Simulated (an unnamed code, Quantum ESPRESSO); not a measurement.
# Mode couplings of CdOs in the Bh ordering in a second program

What λ does ph.x give for CdOs in the Bh ordering, and how does it hang on the broadening? The first relaxation steps of the session are not shown, so no cell shown is the starting entry, unless a step says so.

Main program and level: the unnamed code and Quantum ESPRESSO 7.5; DFT PBE, scalar-relativistic, plane waves, PAW, in the first sound run; inputs show where later runs differ.

The structure was built from a prototype and need not be the compound's stable phase.

**1. The cell after earlier relaxation steps**

The structure is hexagonal, space group P-6m2 (No. 187). The conventional cell has a = 2.841 Å, b = 2.841 Å, c = 4.762 Å, α = 90.00°, β = 90.00°, γ = 120.00°. Nearest to Cd lie 6 Cd at 2.84 Å and 6 Os at 2.89 Å. Os has 6 Os at 2.84 Å and 6 Cd at 2.89 Å nearest. Farther neighbours are not listed.

**2. Tight relaxation**

Residual forces and stress shift phonon frequencies, so the cell is relaxed again, with tight thresholds and the mesh and smearing of this input. Earlier relaxation steps are not shown.

Input file input.yaml:

```yaml
crystal:
  lattice:
    - [2.841131108, 0.0, 0.0]
    - [-1.420565554, 2.460491715, 0.0]
    - [0.0, 0.0, 4.7616756331]
  atoms:
    - { symbol: Cd, position: [0.3333333333, 0.6666666667, 0.25] }
    - { symbol: Os, position: [0.6666666667, 0.3333333333, 0.75] }
kpoints:
  mp_grid: { grid: [12, 12, 6] }
hamiltonian:
  xc: pbe
scf:
  occupations: { method: methfessel_paxton, width: 0.2 }
output:
  forces: true
  stress: true
  eigenvalues: true
relax:
  adjacent_minimum: "off"
  f_tol: 0.001
  max_steps: 60
  cell: { stress_tol: 0.01 }
```

Run with:

```console
$ dft run input.yaml --threads 4 --pin off --max-ram 8192MiB --backend cpu --events-out ev --progress --plain --runs-dir out
```

Numbers of over 12 decimals in the logs are rounded to 6 here.

What it wrote:

```text
[the first part of the log is left out]
  E_hartree    = 1627.304775
  E_xc         = -443.793816
  E_vxc        = -506.203926  (∫ρ·V_xc dr)
  E_paw        = -13092.810783  (= ΣΔE_a)
  E_vpaw       = -745.898620  (= ΣTr[D̂ρ^β])
  E_aug_tail   = -0.000029  (compensation charges beyond the density's cutoff)
  E_ewald      = -5301.323448
  E_smearing   = 0.002969  (= −TS)
  E_closure    = 0.000000  (closes the sum)
  Σ components = -19637.652653   (vs F -19637.652653, Δ=0.00e0)
--- Forces (eV/Å), atoms counted from 1 ---
  atom   1  Cd    -0.00000000     0.00000000    -0.00000000
  atom   2  Os     0.00000000     0.00000000    -0.00000000
  max |Σ_I F_I| component: 3.70e-17 eV/Å
--- Stress (GPa, compression-positive) ---
        0.002309      -0.000000      -0.000000
       -0.000000       0.002309      -0.000000
       -0.000000      -0.000000      -0.001165
  P = ⅓ Tr σ = 0.0012 GPa (0.012 kbar)
--- Band table (eV; the first three rows and the last of 76) ---
  k-point 0: bands = ["-82.7140", "-65.5923", "-43.7630", "-43.7630", "-43.6857", "-25.0208", "-24.7538", "-24.7538", "10.0930", "10.5843", "10.9470", "10.9470", "11.8514", "11.8514", "15.4384", "18.5295", "18.5530", "18.5530", "20.8423", "20.8423", "23.8118", "34.1405"]
  k-point 1: bands = ["-82.7140", "-65.5923", "-43.7630", "-43.7630", "-43.6856", "-25.0215", "-24.7538", "-24.7538", "10.1372", "10.8082", "10.9431", "10.9431", "11.8511", "11.8511", "15.1051", "17.8794", "18.5735", "18.5735", "20.8378", "20.8378", "25.0685", "33.7502"]
  k-point 2: bands = ["-82.7140", "-65.5923", "-43.7630", "-43.7630", "-43.6854", "-25.0230", "-24.7538", "-24.7538", "10.1907", "10.9356", "10.9356", "11.5246", "11.8502", "11.8502", "14.0510", "17.1736", "18.6167", "18.6167", "20.8261", "20.8261", "27.5831", "33.0577"]
  k-point 75: bands = ["-82.7041", "-65.5543", "-43.8310", "-43.8306", "-43.6731", "-25.1015", "-25.0999", "-24.9456", "10.8408", "11.0379", "11.1103", "11.1402", "11.4763", "17.2478", "17.3238", "17.5900", "18.1105", "19.7941", "22.0790", "24.8061", "25.8314", "25.8422"]
--- Relaxed structure (3 steps of the walk, 2 accepted, 1 SCFs on fresh bases) ---
  F+E_penalty+E_count = -19637.65265298 eV   max|allowed force component| = 1.850e-17 eV/Å   (the final SCF, on the basis selected at the relaxed cell)
  cell:  # Å, volume = 33.2752 Å³
    - [2.841040, 0, 0]
    - [-1.420520, 2.460413, 0]
    - [0.0, 0, 4.760317]
  atoms:
    - { symbol: Cd, position: [0.333333, 0.666667, 0.25] }
    - { symbol: Os, position: [0.666667, 0.333333, 0.75] }
```

Elapsed: 6.1 s, on 4 threads of Arm Neoverse V1, shared host; peak memory 0.39 GiB.

Little changed from the start: no atom moved by 0.005 Å and no cell edge by 0.1 %.

Numbers from this step:

| Property | Result |
| --- | --- |
| pressure | 0.001151 GPa |
| volume per atom | 16.64 Å³ |
| metallic on mesh | yes |
| gap on the k-mesh | 0 eV |

The largest force is now zero by symmetry and the largest stress component 0.0023 GPa.

**3. Ground state with pw.x**

ph.x needs a tightly converged ground state on the same k mesh; the cell is that of the step before.

This step: DFT PBE, scalar-relativistic, plane waves, GBRV ultrasoft pseudopotentials (Quantum ESPRESSO 7.5).

Input file pw.in:

```
&control
   calculation = 'scf'
   prefix = 'x'
   outdir = './tmp'
   pseudo_dir = './pseudo'
   tprnfor = .true.
   tstress = .true.
/
&system
   ibrav = 4
   celldm(1) = 5.36878751
   celldm(3) = 1.67555446
   nat = 2
   ntyp = 2
   ecutwfc = 45.0
   ecutrho = 360.0
   occupations = 'smearing'
   smearing = 'fd'
   degauss = 0.00734986
   nbnd = 24
/
&electrons
   conv_thr = 1.0d-11
   mixing_beta = 0.5
/
ATOMIC_SPECIES
 Cd    112.4140  Cd.upf
 Os    190.2300  Os.upf
ATOMIC_POSITIONS crystal
 Cd     0.333333333   0.666666667   0.250000000
 Os     0.666666667   0.333333333   0.750000000
K_POINTS automatic
 8 8 4 0 0 0
```

Run with:

```console
$ OMP_NUM_THREADS=1 mpirun -n 4 pw.x -nk 4 -in pw.in > pw.x.log
```

What it wrote:

```text
Program PWSCF v.7.5

     This program is part of the open-source Quantum ESPRESSO suite
     for quantum simulation of materials; please cite
         "P. Giannozzi et al., J. Phys.:Condens. Matter 21 395502 (2009);
         "P. Giannozzi et al., J. Phys.:Condens. Matter 29 465901 (2017);
         "P. Giannozzi et al., J. Chem. Phys. 152 154105 (2020);
     in publications or presentations arising from this work. More details at

     G-vector sticks info
     --------------------
     sticks:   dense  smooth     PW     G-vecs:    dense   smooth      PW
     Sum         721     361    109                25903     9195    1629

     Using Slab Decomposition

     bravais-lattice index     =            4
     lattice parameter (alat)  =       5.3688  a.u.
     unit-cell volume          =     224.5525 (a.u.)^3
     number of atoms/cell      =            2
     number of atomic types    =            2
     number of electrons       =        28.00
     number of Kohn-Sham states=           24
     kinetic-energy cutoff     =      45.0000  Ry
     charge density cutoff     =     360.0000  Ry
     scf convergence threshold =      1.0E-11
     mixing beta               =       0.5000
     number of iterations used =            8  plain     mixing
     Exchange-correlation= SLA  PW   PBE  PBE
                           (   1   4   3   4   0   0   0)

     celldm(1)=   5.368788  celldm(2)=   0.000000  celldm(3)=   1.675554
     celldm(4)=   0.000000  celldm(5)=   0.000000  celldm(6)=   0.000000

     crystal axes: (cart. coord. in units of alat)
               a(1) = (   1.000000   0.000000   0.000000 )
               a(2) = (  -0.500000   0.866025   0.000000 )
               a(3) = (   0.000000   0.000000   1.675554 )

     reciprocal axes: (cart. coord. in units 2 pi/alat)
               b(1) = (  1.000000  0.577350 -0.000000 )
               b(2) = (  0.000000  1.154701  0.000000 )
               b(3) = (  0.000000 -0.000000  0.596817 )

     PseudoPot. # 1 for Cd read from file:
     ./pseudo/Cd.upf
     Pseudo is Ultrasoft + core correction, Zval = 12.0
     Using radial grid of  889 points,  6 beta functions with:
                l(1) =   0
                l(2) =   0
                l(3) =   1
                l(4) =   1
                l(5) =   2
                l(6) =   2
     Q(r) pseudized with  6 coefficients,  rinner =    1.000   1.000   1.000
                                                       1.000   1.000

     PseudoPot. # 2 for Os read from file:
     ./pseudo/Os.upf
     Pseudo is Ultrasoft + core correction, Zval = 16.0
     Using radial grid of  983 points,  8 beta functions with:
                l(1) =   0
                l(2) =   0
                l(3) =   1
                l(4) =   1
                l(5) =   2
                l(6) =   2
                l(7) =   3
                l(8) =   3
     Q(r) pseudized with  8 coefficients,  rinner =    1.150   1.150   1.150
                                                       1.150   1.150   1.150
                                                       1.150

     atomic species   valence    mass     pseudopotential
     Cd               12.00   112.41400     Cd( 1.00)
     Os               16.00   190.23000     Os( 1.00)

     12 Sym. Ops. (no inversion) found ( 6 have fractional translation)

   Cartesian axes

     site n.     atom                  positions (alat units)
         1        Cd     tau(   1) = (  -0.0000000   0.5773503   0.4188886  )
         2        Os     tau(   2) = (   0.5000000   0.2886751   1.2566658  )

     number of k points=    30  Fermi-Dirac smearing, width (Ry)=  0.0073
                       cart. coord. in units 2pi/alat
        k(    1) = (   0.0000000   0.0000000   0.0000000), wk =   0.0078125
        k(    2) = (   0.0000000   0.0000000   0.1492043), wk =   0.0156250
        k(    3) = (   0.0000000   0.0000000  -0.2984087), wk =   0.0078125
        k(    4) = (   0.0000000   0.1443376   0.0000000), wk =   0.0468750
        k(    5) = (   0.0000000   0.1443376   0.1492043), wk =   0.0937500
        k(    6) = (   0.0000000   0.1443376  -0.2984087), wk =   0.0468750
        k(    7) = (   0.0000000   0.2886751   0.0000000), wk =   0.0468750
        k(    8) = (   0.0000000   0.2886751   0.1492043), wk =   0.0937500
        k(    9) = (   0.0000000   0.2886751  -0.2984087), wk =   0.0468750
        k(   10) = (   0.0000000   0.4330127   0.0000000), wk =   0.0468750
        k(   11) = (   0.0000000   0.4330127   0.1492043), wk =   0.0937500
        k(   12) = (   0.0000000   0.4330127  -0.2984087), wk =   0.0468750
        k(   13) = (   0.0000000  -0.5773503   0.0000000), wk =   0.0234375
        k(   14) = (   0.0000000  -0.5773503   0.1492043), wk =   0.0468750
        k(   15) = (   0.0000000  -0.5773503  -0.2984087), wk =   0.0234375
        k(   16) = (   0.1250000   0.2165064   0.0000000), wk =   0.0468750
[...]
k(   23) = (   0.1250000   0.5051815   0.1492043), wk =   0.1875000
        k(   24) = (   0.1250000   0.5051815  -0.2984087), wk =   0.0937500
        k(   25) = (   0.2500000   0.4330127   0.0000000), wk =   0.0468750
        k(   26) = (   0.2500000   0.4330127   0.1492043), wk =   0.0937500
        k(   27) = (   0.2500000   0.4330127  -0.2984087), wk =   0.0468750
        k(   28) = (   0.2500000   0.5773503   0.0000000), wk =   0.0468750
        k(   29) = (   0.2500000   0.5773503   0.1492043), wk =   0.0937500
        k(   30) = (   0.2500000   0.5773503  -0.2984087), wk =   0.0468750

     Dense  grid:    25903 G-vectors     FFT dimensions: (  36,  36,  60)

     Smooth grid:     9195 G-vectors     FFT dimensions: (  24,  24,  40)

     Initial potential from superposition of free atoms

     starting charge      26.9999, renormalised to      28.0000

     negative rho (up, down):  1.507E-01 0.000E+00
     Starting wfcs are   22 randomized atomic wfcs +    2 random wfcs

     Self-consistent Calculation

     iteration #  1     ecut=    45.00 Ry     beta= 0.50
     Davidson diagonalization with overlap
     ethr =  1.00E-02,  avg # of iterations =  5.0

     negative rho (up, down):  1.492E-01 0.000E+00

     total energy              =    -313.11955774 Ry
     estimated scf accuracy    <       0.36710652 Ry

     iteration #  2     ecut=    45.00 Ry     beta= 0.50
     Davidson diagonalization with overlap
     ethr =  1.31E-03,  avg # of iterations =  2.0

     negative rho (up, down):  1.450E-01 0.000E+00

     total energy              =    -313.19227929 Ry
     estimated scf accuracy    <       0.03546037 Ry

[...]
negative rho (up, down):  1.441E-01 0.000E+00

     total energy              =    -313.20509893 Ry
     estimated scf accuracy    <       0.00048210 Ry

     iteration #  5     ecut=    45.00 Ry     beta= 0.50
     Davidson diagonalization with overlap
     ethr =  1.72E-06,  avg # of iterations =  5.7

     negative rho (up, down):  1.440E-01 0.000E+00

     total energy              =    -313.20531142 Ry
     estimated scf accuracy    <       0.00003164 Ry

     iteration #  6     ecut=    45.00 Ry     beta= 0.50
     Davidson diagonalization with overlap
     ethr =  1.13E-07,  avg # of iterations =  2.6

     negative rho (up, down):  1.440E-01 0.000E+00

     total energy              =    -313.20531462 Ry
     estimated scf accuracy    <       0.00000170 Ry

     iteration #  7     ecut=    45.00 Ry     beta= 0.50
     Davidson diagonalization with overlap
     ethr =  6.09E-09,  avg # of iterations =  4.3

     negative rho (up, down):  1.440E-01 0.000E+00

     total energy              =    -313.20531544 Ry
     estimated scf accuracy    <       0.00000009 Ry

     iteration #  8     ecut=    45.00 Ry     beta= 0.50
     Davidson diagonalization with overlap
     ethr =  3.27E-10,  avg # of iterations =  3.4

     negative rho (up, down):  1.441E-01 0.000E+00

     total energy              =    -313.20531545 Ry
     estimated scf accuracy    <       0.00000002 Ry

     iteration #  9     ecut=    45.00 Ry     beta= 0.50
     Davidson diagonalization with overlap
     ethr =  7.38E-11,  avg # of iterations =  2.2

     negative rho (up, down):  1.441E-01 0.000E+00

     total energy              =    -313.20531545 Ry
     estimated scf accuracy    <          3.1E-10 Ry

     iteration # 10     ecut=    45.00 Ry     beta= 0.50
     Davidson diagonalization with overlap
     ethr =  1.09E-12,  avg # of iterations =  4.9

     negative rho (up, down):  1.441E-01 0.000E+00

     total energy              =    -313.20531545 Ry
     estimated scf accuracy    <          2.7E-11 Ry

     iteration # 11     ecut=    45.00 Ry     beta= 0.50
     Davidson diagonalization with overlap
     ethr =  1.00E-13,  avg # of iterations =  2.8

     negative rho (up, down):  1.441E-01 0.000E+00

     End of self-consistent calculation

          k = 0.0000 0.0000 0.0000 (  1135 PWs)   bands (ev):

   -67.5442 -26.8942 -26.6429 -26.6429   8.3367   8.8104   9.2115   9.2115
    10.1228  10.1228  13.6431  16.7291  16.7338  16.7338  19.0313  19.0313
    22.0518  32.4342  33.7961  34.8733  36.1619  36.1619  38.8258  38.8258

          k = 0.0000 0.0000 0.1492 (  1129 PWs)   bands (ev):

   -67.5442 -26.8951 -26.6429 -26.6429   8.4254   9.2038   9.2038   9.3145
    10.1220  10.1220  12.8610  15.6592  16.7764  16.7764  19.0211  19.0211
    24.5183  31.7899  33.0945  34.8113  35.7909  35.7909  38.0904  38.0904

          k = 0.0000 0.0000-0.2984 (  1172 PWs)   bands (ev):

   -67.5443 -26.8960 -26.6429 -26.6429   8.4724   9.1965   9.1965  10.1207
    10.1207  10.7400  11.0316  15.1784  16.8220  16.8220  19.0068  19.0068
    27.7438  30.3414  32.5057  33.4020  35.5609  35.5609  37.8664  37.8664

          k = 0.0000 0.1443 0.0000 (  1142 PWs)   bands (ev):

   -67.5394 -26.8844 -26.7165 -26.6606   8.6248   9.0682   9.2266   9.3946
     9.9108  10.0790  14.0496  16.2464  16.4045  17.1829  18.9380  19.8893
    22.0602  31.6962  33.6907  33.9488  34.4149  35.9988  36.0595  39.5400

          k = 0.0000 0.1443 0.1492 (  1146 PWs)   bands (ev):

   -67.5394 -26.8852 -26.7165 -26.6606   8.6606   9.1307   9.3871   9.5319
    10.0656  10.0848  13.2244  15.8064  16.4478  17.2226  18.8969  18.9600
    24.8588  31.6196  32.9845  33.8826  34.3056  35.1110  36.6362  38.3280

          k = 0.0000 0.1443-0.2984 (  1148 PWs)   bands (ev):

   -67.5393 -26.8860 -26.7165 -26.6606   8.6898   9.1343   9.3801   9.7235
[...]
k = 0.0000 0.2887 0.0000 (  1142 PWs)   bands (ev):

[...]
k = 0.0000 0.2887 0.1492 (  1152 PWs)   bands (ev):

[...]
k = 0.0000 0.2887-0.2984 (  1134 PWs)   bands (ev):

[...]
k = 0.0000 0.4330 0.0000 (  1156 PWs)   bands (ev):

[...]
k = 0.0000 0.4330 0.1492 (  1146 PWs)   bands (ev):

[...]
k = 0.0000 0.4330-0.2984 (  1148 PWs)   bands (ev):

[...]
k = 0.0000-0.5774 0.0000 (  1144 PWs)   bands (ev):

[...]
k = 0.0000-0.5774 0.1492 (  1152 PWs)   bands (ev):

[...]
k = 0.0000-0.5774-0.2984 (  1152 PWs)   bands (ev):

[...]
k = 0.1250 0.2165 0.0000 (  1149 PWs)   bands (ev):

[...]
k = 0.1250 0.2165 0.1492 (  1149 PWs)   bands (ev):

[...]
k = 0.1250 0.2165-0.2984 (  1138 PWs)   bands (ev):

[...]
k = 0.1250 0.3608 0.0000 (  1144 PWs)   bands (ev):

[...]
k = 0.1250 0.3608 0.1492 (  1146 PWs)   bands (ev):

[...]
k = 0.1250 0.3608-0.2984 (  1140 PWs)   bands (ev):

[...]
k = 0.1250 0.5052 0.0000 (  1151 PWs)   bands (ev):

[...]
k = 0.1250 0.5052 0.1492 (  1146 PWs)   bands (ev):

[...]
k = 0.1250 0.5052-0.2984 (  1148 PWs)   bands (ev):

[...]
k = 0.2500 0.4330 0.0000 (  1140 PWs)   bands (ev):

[...]
k = 0.2500 0.4330 0.1492 (  1141 PWs)   bands (ev):

[...]
k = 0.2500 0.4330-0.2984 (  1142 PWs)   bands (ev):

[...]
k = 0.2500 0.5774 0.0000 (  1146 PWs)   bands (ev):

[...]
9.8102  15.1545  15.3973  16.2555  16.5133  16.9796  20.6341  21.8487
    22.9812  27.0980  27.4392  28.1420  30.0451  31.4881  31.7277  40.8020

          k = 0.2500 0.5774 0.1492 (  1142 PWs)   bands (ev):

   -67.5074 -27.0462 -26.9160 -26.8202   8.9450   9.0798   9.4168   9.7283
     9.7821  15.0465  15.3754  16.2298  16.7211  17.0246  20.9877  21.6642
    23.6480  24.8098  26.1312  28.8256  31.4919  31.9210  34.2701  39.3832

          k = 0.2500 0.5774-0.2984 (  1136 PWs)   bands (ev):

   -67.5073 -27.0461 -26.9160 -26.8202   8.9932   9.0043   9.4502   9.7298
     9.7705  15.0102  15.2173  16.0547  16.7428  17.9854  19.7649  22.9918
    23.8295  24.3405  25.0414  27.4072  33.1161  34.1331  36.4633  37.6230

     the Fermi energy is    18.3563 ev

!    total energy              =    -313.20531545 Ry
     estimated scf accuracy    <          2.3E-12 Ry
     smearing contrib. (-TS)   =      -0.00532740 Ry
     internal energy E=F+TS    =    -313.19998805 Ry

     The total energy is F=E-TS. E is the sum of the following terms:
     one-electron contribution =     -45.57396037 Ry
     hartree contribution      =      45.60013816 Ry
     xc contribution           =     -76.83471127 Ry
     ewald contribution        =    -236.39145456 Ry

     convergence has been achieved in  11 iterations

     negative rho (up, down):  1.441E-01 0.000E+00

     Forces acting on atoms (cartesian axes, Ry/au):

     atom    1 type  1   force =     0.00000000    0.00000000    0.00000000
     atom    2 type  2   force =    -0.00000000   -0.00000000    0.00000000

     Total force =     0.000000     Total SCF correction =     0.000000

     Computing stress (Cartesian axis) and pressure

     negative rho (up, down):  1.441E-01 0.000E+00
          total   stress  (Ry/bohr**3)                   (kbar)     P=        9.55
  -0.00000060  -0.00000000   0.00000000           -0.09       -0.00        0.00
  -0.00000000  -0.00000060   0.00000000           -0.00       -0.09        0.00
   0.00000000   0.00000000   0.00019590            0.00        0.00       28.82

     Writing all to output data dir ./tmp/x.save/ :
     XML data file, charge density, pseudopotentials, collected wavefunctions

   JOB DONE.
```

This step gave:

```
pressure : 0.9547 GPa
```

With these potentials, mesh and smearing the cell is at 0.95 GPa.

[end of part 1 of 6]

[Logs are printed without paths, hosts, clocks, repeated set-up lines and the standing remarks that a program may print on its own settings, such as how far it seeks lower states.]

[Hosts, paths, dates, database ids (printed as entryN), source tags and the programs' standing remarks are cut or masked in the printed files.]
